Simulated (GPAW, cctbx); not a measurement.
# How far are the atoms of cristobalite SiO2 from free atoms?

Aim: compute the bonding part of the density of cristobalite SiO2, find which reflections carry it, and see how it biases an ordinary refinement.

The start was typed in with rough parameters and relaxed. All numbers below are calculated.

**1. Find the equilibrium geometry**

The density hangs on the geometry, so cell and atoms are relaxed first, with the symmetry held. The cutoff is set higher than for the density because stress converges slowly with plane waves.

Settings: GPAW 26.7.0, PBE, 900 eV, 4×4×3 k-points (along the axes of the calculation cell), Fermi–Dirac width 0.05 eV, BFGS to 0.03 eV/Å.

```text
cell
1.0
     5.050000000    0.000000000    0.000000000
     0.000000000    5.050000000    0.000000000
     0.000000000    0.000000000    7.050000000
Si O
4 8
Direct
0.300000000 0.300000000 0.000000000
0.700000000 0.700000000 0.500000000
0.200000000 0.800000000 0.250000000
0.800000000 0.200000000 0.750000000
0.240000000 0.105000000 0.180000000
0.760000000 0.895000000 0.680000000
0.395000000 0.740000000 0.430000000
0.605000000 0.260000000 0.930000000
0.260000000 0.605000000 0.070000000
0.740000000 0.395000000 0.570000000
0.105000000 0.240000000 0.820000000
0.895000000 0.760000000 0.320000000
```

```console
$ OMP_NUM_THREADS=1 mpirun -n 8 gpaw python run.py > gpaw.log
```

```text
BFGS:    0      -95.713103        0.154942
BFGS:    1      -95.715619        0.107517
BFGS:    2      -95.717412        0.091534
BFGS:    3      -95.719508        0.060553
BFGS:    4      -95.719803        0.032507
BFGS:    5      -95.719943        0.024075
cell  5.0562 5.0562 7.0575  90.00 90.00 90.00
volume 180.426 A^3, largest force 0.023 eV/A, largest stress 0.26 GPa
```

After 5 steps the volume has changed by +0.4 % and the energy by -0.007 eV; the largest stress left is 0.26 GPa. It took 3.7 min on 8 cores of Arm Neoverse N1 (shared host), peak memory 2.5 GiB.

Relaxed structure: P4_12_12 (no. 92), a = 5.0562 Å, b = 5.0562 Å, c = 7.0575 Å, α = 90.00°, β = 90.00°, γ = 90.00°.

```
atom  mult.       x       y       z
 Si1      4  0.2994  0.2994       0
  O1      8  0.2390  0.1060  0.1807
```

**2. The all-electron density**

X-rays see the whole electron density, so the PAW density is rebuilt with its core regions. Subtracting spherical free atoms from the same code cancels the cores and leaves the deformation density Δρ, the part due to bonding.

Settings: PBE, 550 eV, 4×4×3 k-points (along the axes of the calculation cell), Fermi–Dirac width 0.05 eV; primitive cell of 12 atoms.

```console
$ OMP_NUM_THREADS=1 mpirun -n 8 gpaw python run.py > gpaw.log
```

```text
|iter:   1|       0s | -104.697430 | +0.06 |       |
|iter:   2|       2s | -102.104342 | -1.54 | -0.69 |
|iter:   3|       4s |  -93.978290 | -0.60 | -0.74 |
...
|iter:   7|      12s |  -94.138775c| -5.01 | -3.11 |
|iter:   8|      14s |  -94.138786c| -6.13 | -3.45 |
|iter:   9|      16s |  -94.138787c| -7.41c| -4.20c|
```

```text
grid (56, 56, 80)  electrons 120.000  moved by bonding 3.854 e
deformation density beyond 0.5 A of the nuclei: max 0.392, min -0.203 e/A^3
atom        x       y       z   Voronoi charge  moment
Si1    0.2994  0.2994  0.0000      0.487       0.00
Si2    0.7006  0.7006  0.5000      0.487       0.00
Si3    0.2006  0.7994  0.2500      0.487       0.00
Si4    0.7994  0.2006  0.7500      0.487       0.00
O 5    0.2390  0.1060  0.1807     -0.243       0.00
O 6    0.7610  0.8940  0.6807     -0.244       0.00
O 7    0.3940  0.7390  0.4307     -0.243       0.00
O 8    0.6060  0.2610  0.9307     -0.243       0.00
O 9    0.2610  0.6060  0.0693     -0.243       0.00
O 10   0.7390  0.3940  0.5693     -0.243       0.00
O 11   0.1060  0.2390  0.8193     -0.243       0.00
O 12   0.8940  0.7610  0.3193     -0.244       0.00
mean inner potential of superposed free atoms 10.555 V
total magnetic moment 0.000 muB
```

Deformation density in a plane through the shortest contact of the Si atom at the origin, in 0.01 e/Å³ (clipped at ±99); x from -1.6 to 3.2 Å, y from 2.4 down to -2.4 Å:

```text
 -5  -5   3  10   6  -3  -5  -4  -3  -2  -1  -1  -1  -1   0   2
 -1   5  17  21  23   8   0  -2  -2  -2  -2  -2  -3  -2   1   5
  3  10   .   .   .  10   3  -2  -2  -2  -2  -4  -6  -6   3  15
  2   8   .   .   .  18   2  -4  -3  -1  -1  -3  -8 -11   1  25
 -1   3  10  24  29  11  -8  -7   1   5   6   8   1 -11 -10   8
 -3  -6  -8  -7   0   .  -9   1  20  17   .  21  20  -2 -16 -15
 -4  -9 -16 -18   .   .   .  12  36   .   .   .  20   2 -14 -16
 -4  -7 -12 -16 -10   . -11  -2  16  17   .  17   7  -1  -8  -8
 -2  -4  -6  -9 -13 -17 -18 -11   0   5   6   5   1  -2  -3  -3
 -2  -2  -3  -5  -7  -9 -10  -7  -3  -1   0   0  -1  -1  -2  -1
 -1  -1  -2  -2  -3  -4  -4  -3  -2  -1  -1  -1  -1  -1  -1  -1
 -1  -1  -1  -1  -2  -2  -2  -2  -1  -1  -1  -1  -1  -1  -1  -1
 -1  -1  -1  -1  -1  -1  -1  -1  -1  -1  -1  -1   0  -1  -1  -2
```

Atoms in or within 0.15 Å of the plane: Si (0.0, 0.0), O (-0.6, 1.5), O (1.6, 0.0) Å. Dots mark points within about 0.45 Å of a nucleus; large values next to them are atomic features.

O gains most (-0.24 e) and Si loses most (+0.49 e), as electronegativity suggests. Such charges fall far short of formal ones, since overlapping free atoms already put density on their neighbours. Along the shortest contact from the Si atom at the map's origin, Si–O at 1.64 Å, Δρ is +0.26 e/Å³ at the midpoint and highest, +0.38, 1.03 Å from Si (points within 0.5 Å of a nucleus left out): the build-up leans to one atom, as in a polar bond or on the flank of an anion. At the midpoints of other shortest contacts it is -0.10 (O–O, 2.65 Å) and +0.09 (Si–Si, 3.12 Å) e/Å³. Point values carry grid noise of about 0.01 e/Å³. The run needed 9 iterations, 27 s.

**3. From the density to structure factors**

The Fourier components of Δρ, added to those of the free atoms, give the static X-ray structure factors; the Mott–Bethe relation turns them into the Fourier components V of the potential that fast electrons feel.

```text
static structure factors of the conventional cell: F in electrons, V (Mott-Bethe) in volts
   h  k  l      d  |F| table  |F| free   |F| DFT   change   |V| free  |V| DFT  change %
   1  0  1  4.1102    51.122    51.095    51.569    0.474     4.212    4.008     -4.8
   1  1  0  3.5753     7.008     7.002     7.053    0.051     0.555    0.538     -3.0
   1  1  1  3.1894    20.584    20.566    20.841    0.275     1.577    1.506     -4.5
   1  0  2  2.8937    25.935    25.879    26.637    0.758     1.890    1.729     -8.5
   2  0  0  2.5281    48.662    48.611    49.564    0.953     3.415    3.260     -4.5
   1  1  2  2.5115    17.232    17.418    16.194   -1.224     1.271    1.467     15.4
   2  0  1  2.3800     3.246     3.100     4.510    1.410     0.221    0.018    -91.8
   2  1  0  2.2612     1.601     1.436     2.819    1.382     0.164    0.016    -90.3
   2  1  1  2.1534    12.785    12.844    12.434   -0.410     0.768    0.817      6.3
   1  0  3  2.1329     3.617     3.761     2.525   -1.235     0.106    0.249    134.1
   2  0  2  2.0551    18.443    18.340    19.701    1.361     1.255    1.109    -11.6
   1  1  3  1.9652    29.066    28.971    30.003    1.033     1.874    1.772     -5.4
   2  1  2  1.9039    21.668    21.598    22.404    0.807     1.391    1.316     -5.4
   2  2  0  1.7876    14.194    14.217    13.889   -0.328     0.632    0.658      4.2
```

The largest X-ray change is +1.41 e on 201, 45.5 % of |F|. For electrons V goes as (Z − F)/g², so a change of F counts against Z − F, which is small at low angle and wherever the atoms' terms cancel: |V| of 103 moves by +134.1 % (0.11 to 0.25 V) against -32.8 % in |F|. The last three rows still change by up to 1.03 e; the table stops while the angles are still low. The tabulated Hartree–Fock atoms differ from the free DFT atoms by up to 0.19 e, so the choice of reference atom matters too.

**4. Which functional?**

The same geometry is run with other functionals, to see whether the bonding signal is larger than the spread between approximations. Free atoms are LDA for LDA and PBE otherwise; meta-GGAs and hybrids keep PBE cores. Any other changed setting is in the row's label.

| run | ΔF 201 (e) | ΔF 210 (e) | ΔF 202 (e) | q(O) (e) | moved (e) | time |
| --- | --- | --- | --- | --- | --- | --- |
| PBE | +1.410 | +1.382 | +1.361 | -0.243 | 3.854 | 27 s |
| LDA | +1.356 | +1.330 | +1.317 | -0.237 | 3.705 | 27 s |
| RPBE | +1.444 | +1.420 | +1.385 | -0.249 | 3.946 | 29 s |
| r2SCAN | +1.523 | +1.500 | +1.443 | -0.273 | 4.136 | 2.8 min |
| PBE 300 eV | +1.158 | +1.060 | +1.064 | -0.227 | 4.527 | 16 s |
| PBE 750 eV | +1.413 | +1.387 | +1.366 | -0.244 | 3.831 | 36 s |
| PBE 2×2×2 | +1.411 | +1.384 | +1.361 | -0.244 | 3.857 | 15 s |
| PBE 150 eV (unsound) | -0.439 | -0.984 | -0.731 | -0.152 | 9.410 | 9.5 s |

At the base's settings ΔF(201) spans +1.356 to +1.523 e, a spread of 12 % of the PBE value; over the three listed reflections the spread is at most 12 %, so sign and size hold across the functionals. The run marked unsound (cutoff far too low) misses ΔF(201) by 1.849 e. Times are from shared hosts.

**5. What a spherical-atom refinement makes of it**

Routine crystallography fits spherical atoms. To see the bias, intensities are simulated from tabulated atoms plus the DFT change ΔF, so that bonding alone can misfit (5998 reflections of the full sphere, merged to the counts below, to 0.5 Å, 1 % proportional noise plus counting noise, assumed isotropic U as listed, Δρ smeared by the mean U) and refined with cctbx over different ranges.

| range | data | R1 | GooF | U Si1 (true 0.0123) | U O1 (true 0.0142) | largest shift (Å) | Δρ max, min (e/Å³) |
| --- | --- | --- | --- | --- | --- | --- | --- |
| all data | 758 | 0.0110 | 2.78 | 0.0125 | 0.0142 | 0.0008 | 0.24, -0.16 |
| low resolution, d > 0.84 | 160 | 0.0145 | 5.72 | 0.0128 | 0.0141 | 0.0007 | 0.22, -0.18 |
| high order, d < 0.75 | 531 | 0.0091 | 1.04 | 0.0123 | 0.0141 | 0.0006 | 0.05, -0.05 |
| occupancies free, d > 0.7 | 276 | 0.0099 | 2.81 | 0.0119 | 0.0163 | 0.0011 | 0.17, -0.12 |

With all data GooF is 2.78, so the misfit of spherical atoms stands above the noise; the top residual peak lies 0.61 Å from O and 1.05 Å from Si. No U is off by more than 3 s.u. at low resolution. With Si1 held at 1 and the scale free, the other occupancies refine to O1 1.058(0.003), on sites that are all full: they absorb part of the misfit, and only ratios to the fixed site mean anything.

**6. Answer**

Bonding moves 3.85 e in the primitive cell of cristobalite SiO2 and changes the structure factors of the conventional cell in the table above by at most 1.41 e (201, 45.5 %), and among reflections above 2 % of the strongest by up to 96.2 % (210). The shortest bond, Si–O, has Δρ = +0.26 e/Å³ at its midpoint, on a slope that rises towards one atom. At the base's settings ΔF(201) spans +1.356 to +1.523 e, a spread of 12 % of the PBE value; over the three listed reflections the spread is at most 12 %, so sign and size hold across the functionals. With all data GooF is 2.78, so the misfit of spherical atoms stands above the noise. Limits: static density, frozen cores, no spin–orbit coupling.

[Outputs are excerpts: Python notices, other lines and further rows are left out; steps that failed or that the build refused (PBEsol, TPSS) are not shown.]

[Logs are printed without paths, hosts, clocks, repeated set-up lines and the standing remarks that a program may print on its own settings, such as how far it seeks lower states.]
